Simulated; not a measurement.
# Aqueous NH4+ and F-, 4.6 mol of salt per kg of water at 300 K (84 atoms): cheaper and dearer calculations compared, part 3 of 3

Aim: see how far forces, energy, pressure and gap of aqueous NH4+ and F-, 4.6 mol of salt per kg of water at 300 K (84 atoms) move when the settings change, and what each change costs. A setting counts as converged where the r.m.s. difference of forces stays under 1 % of the r.m.s. force.

Kohn-Sham DFT, PBE+D3(BJ), PAW (set soft_2), plane waves.

The cell: 2 N, 56 H, 24 O and 2 F. The network of contacts between molecules at the start is that of the classical potential that made the cell. The concentration wasn't checked against solubility and may exceed it. The density was typed from a rule of thumb and may lie off the real one at this temperature. The Brillouin zone is sampled at Γ only, in a cell whose shortest periodic width is 9 Å.

So far. Step 8 (Functional RPBE+D3(BJ)): Forces differ from the reference by 59 meV/Å r.m.s., 9.8 % of their size; the pressure by +0.27 GPa and the gap by +0.15 eV. Step 9 (Norm-conserving potentials (1320 eV)): Forces differ from the reference by 23 meV/Å r.m.s., 3.9 % of their size; the pressure by -0.18 GPa and the gap by -0.020 eV. It took 26 s and 11 cycles; the reference's time can't be set against it, since the two runs asked for unlike analyses.

## (10) Cutoff 200 eV

A lower cutoff means fewer plane waves; the question is what that does to the forces. It goes from 420 to 200 eV.

This step: Kohn-Sham DFT, PBE+D3(BJ), PAW (set soft_2), plane waves.

The input, input.yaml:

```yaml
crystal:
  lattice:
    - [9.20558, 0.0, 0.0]
    - [0.0, 9.20558, 0.0]
    - [0.0, 0.0, 9.20558]
  atoms:
    [... the 84 atom lines of step 2 ...]
kpoints:
  mp_grid: { grid: [1, 1, 1] }
hamiltonian:
  xc: pbe
  dispersion: d3bj
scf:
  occupations: { method: gaussian, width: 0.025 }
output:
  forces: true
  stress: true
  populations: true
  dos:
    method: { smearing: { sigma: 0.1 } }
    de: 0.1
    projected: { site_lists: { F: [F], H: [H], "N": ["N"], O: [O] } }
  eigenvalues: true
basis:
  ecutwfc: "200 eV"
```

Started as:

```console
dft run input.yaml --threads 4 --pin off --max-ram 8192MiB --backend cpu --events-out ev --progress --plain --runs-dir out
```

Numbers of over 12 decimals in the logs are rounded to 6 here.

Output:

```text
Warning: basis.ecutwfc = 200 eV is below the records' recommended 420 eV, and the density's cutoff is lower with it unless basis.ecutrho_ratio is high enough to keep the records' density cutoff: compare with a run at a higher cutoff
[...]
Crystal: 84 atoms, lattice volume = 780.106 Å³
Basis set: ecut = 200 eV, 4945 PW (Γ), exchange–correlation on 90×90×90 points (8 copies of the dense FFT grid, shifted against one another)
Bands: 196, of which v1, the nominal top of the filled ones, is band 112 counted from 1 (111 counted from 0)
Symmetry: 1 space group operations
[...]
k-points: 1
[...]
SCF iter   1: F=—  HF=-16725.440391 eV  |F-HF|=—  |Δ(HF+E_count)|=         —  Δρ=1.22e-1  dr2=4.49e1  ethr=1.77e-3  ⟨swp⟩=6.0  Hψ=873  notcnv=0  defer=42
[...]
SCF iter  10: F=-16709.797569 eV  HF=-16709.797569 eV  |F-HF|=1.91e-9  |Δ(HF+E_count)|=   1.07e-8  Δρ=1.01e-6  dr2=5.18e-9  ethr=4.46e-11  ⟨swp⟩=4.0  Hψ=465  notcnv=0
SCF 1 converged in 10 iterations: F = -16709.797569 eV  dr2 = 5.18e-9
[...]
SCF converged after 10 iterations
Free energy (F): -16709.797569 eV
[...]
Internal energy: -16709.797569 eV  (E = F + TS)
E sigma→0 (E₀):  -16709.797569 eV
Fermi energy:    0.376957 eV
[...]
--- Forces (eV/Å), atoms counted from 1 ---
  atom   1  N      1.40320591    -2.26791458     0.87987464
  atom   2  H     -0.60247189     0.11124161     0.74561991
  atom   3  H     -0.85803859     1.20353591     0.57874822
  atom   4  H     -0.04608429     1.42974970    -0.58073515
  atom   5  H     -0.21174929     0.18208566    -1.03850442
  atom   6  N      1.77604837    -1.48416374     0.97638783
  atom   7  H     -0.53839580     0.83518824    -0.26832025
  atom   8  H      0.55063831     0.56912876    -0.42429188
  atom   9  H     -0.24509889     0.33169996     0.36721890
  atom  10  H     -0.96671471     0.15755166    -0.77216124
  atom  11  O      0.32909637    -2.14752136    -0.50330810
  atom  12  H     -1.44177248     0.68971891    -0.97263449
  atom  13  H      1.28981380     0.59378896     1.34776180
  atom  14  O      0.36750510     0.12930564     0.32948843
[...]
atom  83  F      0.13524122     0.24132566    -0.37659002
  atom  84  F      0.21498881     0.27351954     0.42947603
  max |Σ_I F_I| component: 9.61e-4 eV/Å
--- Stress (GPa, compression-positive) ---
       -4.844180       1.113762      -0.306330
        1.113762      -3.474970      -0.797049
       -0.306330      -0.797049      -3.908943
  P = ⅓ Tr σ = -4.0760 GPa (-40.760 kbar)
--- Band table (eV) ---
[...]
--- Löwdin populations: 84 sites ---
  site symbol       q [e]
     0      N      5.5359
     1      H      0.6391
     2      H      0.6673
[...]
83      F      7.6331
  spilling = 0.009719 (of n_electrons = 224.000000)
```

Run time: 2.8 s. Hardware: 4 threads of Arm Neoverse V2, shared host; peak memory 0.43 GiB; 9.8 s of CPU time.

The program notes that the cutoff lies under the one recommended for these potentials.

Forces differ from the reference by 552 meV/Å r.m.s., 92 % of their size, far over a tolerance of 1 %; the energy by +2369 meV/atom, the pressure by -2.4 GPa and the gap by -0.38 eV. The setting is coarser than the default on purpose.

## (11) Another setting: basis.ecutrho_ratio = 12

Changed here: basis.ecutrho_ratio = 12.

input.yaml: that of step 10 with these lines changed.

```diff
@@ -17,5 +17,5 @@
   stress: true
-  populations: true
+  populations: intrinsic
   dos:
-    method: { smearing: { sigma: 0.1 } }
+    method: { smearing: { sigma: 0.08 } }
     de: 0.1
@@ -24,2 +24,2 @@
 basis:
-  ecutwfc: "200 eV"
+  ecutrho_ratio: 12
```

Output:

```text
[...]
Crystal: 84 atoms, lattice volume = 780.106 Å³
Basis set: ecut = 420 eV, 15275 PW (Γ), exchange–correlation on 216×216×216 points (8 copies of the dense FFT grid, shifted against one another)
Bands: 196, of which v1, the nominal top of the filled ones, is band 112 counted from 1 (111 counted from 0)
Symmetry: 1 space group operations
[...]
k-points: 1
[...]
SCF iter   1: F=—  HF=-16908.831981 eV  |F-HF|=—  |Δ(HF+E_count)|=         —  Δρ=3.23e-3  dr2=9.15e-2  ethr=1.77e-3  ⟨swp⟩=6.0  Hψ=889  notcnv=0  defer=38
[...]
SCF iter   8: F=—  HF=-16908.775035 eV  |F-HF|=—  |Δ(HF+E_count)|=   2.80e-7  Δρ=5.30e-6  dr2=1.66e-7  ethr=3.70e-10  ⟨swp⟩=3.0  Hψ=238  notcnv=0  defer=77
SCF iter   9: F=-16908.775035 eV  HF=-16908.775035 eV  |F-HF|=8.95e-9  |Δ(HF+E_count)|=   1.71e-8  Δρ=2.04e-6  dr2=2.31e-8  ethr=4.46e-11  ⟨swp⟩=13.0  Hψ=1153  notcnv=0
SCF 1 converged in 9 iterations: F = -16908.775035 eV  dr2 = 2.31e-8
[...]
SCF converged after 9 iterations
Free energy (F): -16908.775035 eV
[...]
Internal energy: -16908.775035 eV  (E = F + TS)
E sigma→0 (E₀):  -16908.775035 eV
Fermi energy:    0.510242 eV
[...]
Σ components = -16908.775035   (vs F -16908.775035, Δ=0.00e0)
--- Forces (eV/Å), atoms counted from 1 ---
  atom   1  N      1.61817182    -2.21030976     1.09922477
  atom   2  H     -0.78503652    -0.31509463     0.51267029
  atom   3  H     -0.52032313     1.09016552     0.50188385
  atom   4  H     -0.31043215     1.78297175    -0.88452133
[...]
atom  84  F      0.04229587     0.24334796     0.67518931
  max |Σ_I F_I| component: 4.84e-5 eV/Å
--- Stress (GPa, compression-positive) ---
       -2.379863       0.780375      -0.137893
        0.780375      -0.873395      -0.498172
       -0.137892      -0.498172      -1.698790
  P = ⅓ Tr σ = -1.6507 GPa (-16.507 kbar)
--- Band table (eV) ---
[...]
--- intrinsic populations: 84 sites ---
  site symbol       q [e]
     0      N      5.6187
     1      H      0.6550
     2      H      0.6844
[...]
83      F      7.6111
  spilling = 0.000000 (of n_electrons = 224.000000)
```

Wall time 7.7 s (4 threads); peak memory 1.7 GiB.

Forces differ from the reference by 0.004 meV/Å r.m.s., 7.0e-4 % of their size, well within a tolerance of 1 %.

Runs without a result: support functions high (refused).

## (12) The ladder side by side

Differences are against the plane-wave reference (Kohn-Sham DFT, PBE+D3(BJ), PAW (set soft_2), plane waves), whose r.m.s. force component is 0.598 eV/Å. Energies are set beside the reference only for runs with its functional, potentials and electron count. The program adds a Pulay correction for the finite basis to its stress, so pressure follows the cutoff otherwise than in a code without one. Times are for 4 threads of Arm Neoverse V2, shared host. The reference's time includes grids, which some other runs skip.

```csv
run,"Δ force, r.m.s. (meV/Å)",share of r.m.s. force (%),Δ energy (meV/atom),Δ pressure (GPa),Δ gap (eV),cycles,time,host memory (GiB)
reference,-,-,-,-,-,9,5.9 s,0.80
dispersion off,2.56,0.427,-,0.679,0,9,5 s,0.80
functional HSE06+D3(BJ),337,56.4,-,-2.29,1.85,15,56 s,1.4
functional r2SCAN+D3(BJ) (500 eV),255,42.6,-,-2.11,0.608,9,19 s,2.1
accuracy high,0.011,0.0018,0,0,0,11,5.9 s,0.86
functional RPBE+D3(BJ),58.8,9.83,-,0.271,0.151,9,5.1 s,0.8
norm-conserving potentials (1320 eV),23.4,3.91,-,-0.182,-0.0199,11,26 s,2.9
cutoff 200 eV,552,92.3,2369,-2.43,-0.381,10,2.8 s,0.43
basis.ecutrho_ratio = 12,0.004,7.0e-4,-0.0021,0,0,9,7.7 s,1.7
```

## (13) The reference in detail

With the settings judged, the reference run is read for its physics.

Length of the force by element:

```
element  coordination  atoms  mean length of the force (eV/Å)  spread   least   most
      F           all      2                            0.574   0.145   0.428  0.719
      H           all     56                            0.963   0.364   0.190   2.01
      N           all      2                             2.77   0.182    2.59   2.95
      O           all     24                            0.702   0.343  0.0527   1.40
```

Intrinsic-atomic-orbital charges by element:

```csv
element,coordination,atoms,mean charge (e),spread,least,most
F,all,2,-0.585,0.0263,-0.611,-0.559
H,all,56,0.372,0.0186,0.316,0.397
N,all,2,-0.619,1.0e-4,-0.619,-0.619
O,all,24,-0.767,0.0295,-0.839,-0.719
```

Density of states as counts of states in windows of 1 eV (from the Fermi level), total and the larger projections:

| from (eV) | to (eV) | total | O p | H s | F p | N p |
| --- | --- | --- | --- | --- | --- | --- |
| -14 | -11 | 0.0 | 0.0 | 0.0 | 0.0 | 0.0 |
| -11 | -10 | 2.1 | 1.3 | 0.7 | 0.1 | 0.0 |
| -10 | -9 | 34.4 | 20.6 | 10.1 | 0.5 | 2.5 |
| -9 | -8 | 21.9 | 10.4 | 6.3 | 0.3 | 4.6 |
| -8 | -7 | 1.6 | 0.9 | 0.5 | 0.0 | 0.2 |
| -7 | -6 | 14.6 | 9.8 | 1.5 | 1.5 | 0.1 |
| -6 | -5 | 20.3 | 14.6 | 1.3 | 2.0 | 0.4 |
| -5 | -4 | 24.5 | 16.4 | 0.6 | 5.8 | 0.3 |
| -4 | -3 | 36.6 | 34.5 | 0.2 | 1.0 | 0.3 |
| -3 | -2 | 10.1 | 9.8 | 0.0 | 0.0 | 0.1 |
| -2 | -1 | 2.0 | 2.0 | 0.0 | 0.0 | 0.0 |
| -1 | 1 | 0.0 | 0.0 | 0.0 | 0.0 | 0.0 |
| 1 | 2 | 2.0 | 0.1 | 1.3 | 0.0 | 0.0 |
| 2 | 3 | 0.0 | 0.0 | 0.0 | 0.0 | 0.0 |
| 3 | 4 | 6.8 | 0.7 | 3.8 | 0.0 | 0.0 |
| 4 | 5 | 7.0 | 0.6 | 3.8 | 0.0 | 0.0 |

Between -25 and -14 eV lie 56 more states.

The levels nearest the highest filled one (over half full), pooled over k-points and spins:

```
level less the highest filled one (eV)  occupation
                                 -1.19           2
                                 -1.11           2
                                 -1.06           2
                                -0.891           2
                                -0.755           2
                                     0           2
                                  3.58           0
                                  5.28           0
                                  5.61           0
                                  5.72           0
                                  5.77           0
                                  6.18           0
```

Electrostatic potential energy in the ab plane at fractional z = 0.475, with atoms of N and H and O and F within 0.2 Å of it. With pseudopotentials it is smooth inside the atoms' cores, unlike the true potential.

Values in eV, 13 rows by 16 columns, each cell a mean:
```
-27 -16   2   0   1   3   5   5   3   1  -3 -29 -38 -31 -18  -3
  2   3   4   3   4   5   5   4  -5 -21  -1  -9 -18  -3   1   2
  4   5   5   5   5   5   4  -4 -28 -27   1   4   4   5   4   4
  6   6   5   5   5   4   3 -10 -36 -23   1 -10  -2   3   4   5
  6   6   6   5   4   4   3   3  -1   2   0 -25 -30 -18  -1   4
  5   6   5   5   4   3   3   4   4   4   3  -9 -37 -29  -1   4
  5   5   5   4   3   3   3   4   4   4   3  -1  -5  -1   3   4
  2   4   4   4   2   3   4   5   4   4   4   3   4   4   4   3
-15  -5  -2   1  -6   0   4   5   5   5   4   4   4   5   5   0
 -6 -15 -16   1  -1   2   4   4   5   5   4   4   4   5   5   2
  3  -2  -3   2   3   4   3  -1  -1   2   4   4   5   5   5   4
  2   1   0   3   4   4   2 -13 -14   0   3   3   4   4   4   4
-31 -19   3   2   3   4   4   2   1   2  -3  -9  -3  -1   0  -3
```
Columns run along a (9.2 Å; values clipped at the 3rd and 97th percentile), rows up along b (9.2 Å). Atoms in or near the plane, at fractional coordinates: N at (0.79, 0.59), H at (0.72, 0.67), O at (0.53, 0.74), H at (0.57, 0.84), O at (0.76, 0.93), H at (0.86, 0.96), F at (0.04, 0.99).

Valence density in the ab plane at fractional z = 0.475, with atoms of N and H and O and F within 0.2 Å of it. It is the smooth field of the valence electrons, not physical close to the nuclei.

Ten steps, logarithmic in the rise over the least value, from '_' (0.00 × 1e0 e/Å³) to '@' (8.81 × 1e0 e/Å³), each cell a mean:
```
@@@@##==::::::--====::..________::==##%%%%****==--**
****++::....::------::..____....::==##@@@@##++--::==
::--::..____..::::::......::----::--++####++--::..::
......__________........::==++++--::--====--..____..
....________________..::++####**==::........______..
......______________..--**%%@@##==::......________..
....________________..--**%%@@##==::----::....____..
....__________________::==****++----++**++==--::....
________________________..::--::..--++####**++--::..
________________________________..::++##%%##**==::__
__________________________________::==**####++--..__
__________________________________..--++++++--..____
________________....________________::----::..______
______________........________________......________
..............::::::....________________......______
--======--::::----::....________________..::::......
==++****++--::--::::..________________..::--::....::
--++**##**--::....__________......____..::::::......
..--++++==::..__________..::::::::..__..........____
..::--==--..__________..::--==--::..________________
....::::::____________..==++====--..________________
------::..____________..--==----::....____________::
**##++--..____............::......::::::::......::==
@@@@%%==::....::----::..________..==++++++==--::--**
```
Columns run along a (9.2 Å), rows up along b (9.2 Å). Atoms in or near the plane, at fractional coordinates: N at (0.79, 0.59), H at (0.72, 0.67), O at (0.53, 0.74), H at (0.57, 0.84), O at (0.76, 0.93), H at (0.86, 0.96), F at (0.04, 0.99).

Mean intrinsic-atomic-orbital charges: F -0.58, H +0.37, N -0.62, O -0.77 e. The largest share in the top eV of filled states is O p (98 % of the projected weight), and in the lowest eV of empty states H s (70 % of the projected weight).

## (14) Local order

Bonds and neighbours are counted at the geometry of the runs.

Density 1.08 g/cm³, 9.287 Å³ an atom.

Pair distribution functions g(r), in bins of 0.2 Å:

```csv
r (Å),total,H-H,H-O,H-F,H-N,O-O,O-F
0.90,2.40,0.00,5.85,0.00,5.85,0.00,0.00
1.10,2.48,0.00,5.25,0.00,14.85,0.00,0.00
1.30,0.00,0.00,0.00,0.00,0.00,0.00,0.00
1.50,0.11,0.16,0.00,1.11,0.00,0.00,0.00
1.70,1.71,2.55,0.93,6.82,0.00,0.00,0.00
1.90,0.70,0.39,1.19,2.50,0.00,0.00,0.00
2.10,0.56,0.89,0.42,0.00,0.00,0.00,0.00
2.30,0.63,1.16,0.26,0.52,0.00,0.00,0.00
2.50,0.70,1.07,0.52,0.00,0.43,0.00,1.01
2.70,0.81,0.73,0.41,0.36,0.00,2.04,7.14
2.90,0.98,0.80,0.78,1.32,0.35,2.35,0.81
3.10,0.98,0.76,1.18,1.98,1.13,0.93,0.00
3.30,1.23,0.91,1.76,0.52,2.55,0.60,0.60
3.50,1.25,1.14,1.38,0.92,1.57,1.49,1.04
3.70,1.02,1.15,0.96,0.80,1.23,0.87,0.00
3.90,1.02,1.12,1.01,0.75,1.11,0.72,0.89
4.10,1.18,1.27,1.16,0.99,1.00,1.41,0.39
4.30,0.95,0.98,0.90,1.20,0.45,0.82,1.05
4.50,0.88,0.86,0.91,0.95,0.42,0.95,1.58
```

Bonds by pair of elements; cutoffs follow the first minimum of g(r), held within bounds set by covalent radii, and pairs that aren't listed don't count as bonded:

```
pair A-B  cutoff (Å)  bonds  mean length (Å)  spread (Å)  shortest (Å)  B about A  A about B
     H-O        1.21     48                1           0             1      0.857          2
     H-N        1.27      8             1.04       0.026         0.995      0.143          4
```

How many atoms have how many bonded neighbours:

| element | mean | 0 | 1 | 2 | 4 |
| --- | --- | --- | --- | --- | --- |
| F | 0 | 2 | 0 | 0 | 0 |
| H | 1 | 0 | 56 | 0 | 0 |
| N | 4 | 0 | 0 | 0 | 2 |
| O | 2 | 0 | 0 | 24 | 0 |

Bond angles, per cent of each kind in bins of 5°:

```csv
angle (°),H-O-H,H-N-H
95–100,0.0,8.3
100–105,0.0,16.7
105–110,100.0,25.0
110–115,0.0,41.7
115–120,0.0,8.3
```

Bond angles (no mean is given where the spread exceeds 20°):

```
angle  count  mean (°)  spread (°)
H-O-H     24       110           0
H-N-H     12       109         4.7
```

Hydrogen bonds between water molecules (O–O under 3.5 Å, H–O···O angle under 30°):

| hydrogen bonds to other water | molecules |
| --- | --- |
| 0 | 0 |
| 1 | 4 |
| 2 | 5 |
| 3 | 10 |
| 4 | 5 |

First shells of the ions:

```csv
ion,count,shell,mean number
F,2,H within 2.3 A,5.5
```

Counting bonds as in the table, all H atoms have 1, all N atoms have 4 and all O atoms have 2 bonded neighbours. The 24 water molecules hold 2.67 hydrogen bonds each to other water on average, with a mean O–O distance of 2.87 Å. Ion shells in this frame: F 5.5 (H within 2.3 Å).

A closer look about N1, which bears the longest force: 12 atoms, nearest first, numbered in the order of the input, with positions taken from that point.

| atom | x | y | z | distance (Å) | bonds | intrinsic-atomic-orbital charge (e) | Fx | Fy | Fz (eV/Å) |
| --- | --- | --- | --- | --- | --- | --- | --- | --- | --- |
| N1 | 0.00 | 0.00 | 0.00 | 0.00 | 4 | -0.62 | 1.62 | -2.21 | 1.10 |
| H4 | -0.40 | 0.71 | -0.57 | 0.99 | 1 | 0.34 | -0.31 | 1.78 | -0.88 |
| H2 | -0.37 | -0.88 | -0.40 | 1.03 | 1 | 0.34 | -0.79 | -0.32 | 0.51 |
| H5 | -0.18 | 0.07 | 1.04 | 1.05 | 1 | 0.34 | -0.26 | 0.19 | -0.68 |
| H3 | 1.03 | -0.17 | -0.17 | 1.06 | 1 | 0.32 | -0.52 | 1.09 | 0.50 |
| H16 | 1.97 | -0.98 | -1.27 | 2.54 | 1 | 0.37 | 0.91 | -0.24 | -0.95 |
| O80 | -1.16 | -2.47 | -0.05 | 2.73 | 2 | -0.75 | -0.26 | -1.08 | -0.40 |
| F84 | 2.78 | -0.38 | -0.05 | 2.80 | 0 | -0.61 | 0.04 | 0.24 | 0.68 |
| H63 | 0.04 | -0.90 | -2.69 | 2.84 | 1 | 0.37 | -0.48 | 0.52 | -0.32 |
| O71 | -0.70 | 2.21 | -1.64 | 2.84 | 2 | -0.75 | -0.13 | 0.25 | 0.03 |
| O68 | -1.12 | 0.59 | 2.60 | 2.89 | 2 | -0.75 | -0.32 | 0.54 | 0.15 |
| O62 | -0.91 | -0.59 | -2.73 | 2.93 | 2 | -0.80 | -0.01 | -0.16 | 0.32 |

The column of bonds counts only the pairs H-O within 1.21 Å, H-N within 1.27 Å; other neighbours, such as metal atoms beside each other in a compound, aren't counted, and periodic images can show an atom twice.

## (15) What came out

- free energy per atom: -201.2949 eV/atom
- pressure: -1.651 GPa
- r.m.s. force component: 0.598 eV/Å
- gap (highest filled to lowest empty level): 3.581 eV
- wall time of the 9 DFT runs: 2.2 min

**Reading.** Tightening the reference moves its forces by 0.0018 % with the preset high at the same cutoff, within the tolerance. No finished run tests a higher cutoff or a denser k-mesh on its own, so convergence there is open. Of the other numerical variants, basis.ecutrho_ratio = 12 (7.0e-4 %) stays within 1 % of the reference; cutoff 200 eV (92 %) lies over 1 %. Among the changes of functional, dispersion, potentials or spin set against this reference, functional HSE06+D3(BJ) moves the forces most, by 337 meV/Å r.m.s. (56 %). The gap changes by +1.85 eV with HSE06 (besides, the parameters of the dispersion term change with the functional).

Between filled and empty levels lie 3.58 eV (at Γ alone); a semilocal functional tends to put such gaps too low. In a disordered cell it changes from sample to sample and from frame to frame. Counting bonds as in the table, all H atoms have 1, all N atoms have 4 and all O atoms have 2 bonded neighbours. The 24 water molecules hold 2.67 hydrogen bonds each to other water on average, with a mean O–O distance of 2.87 Å.

**Limits.** The force components of 0.60 eV/Å r.m.s. reflect the temperature of the frame as well as the gap between the generating potential and DFT, above all in bond lengths inside molecules. The pressure of -1.7 GPa is that of one thermal frame, in which the classical model's bond lengths enter as well as the volume, without the kinetic term and with the strain of bonds inside molecules.

[Logs are printed without paths, hosts, clocks, repeated set-up lines and the standing remarks that a program may print on its own settings, such as how far it seeks lower states.]

[Hosts, paths, dates, database ids (printed as entryN), source tags and the programs' standing remarks are cut or masked in the printed files.]
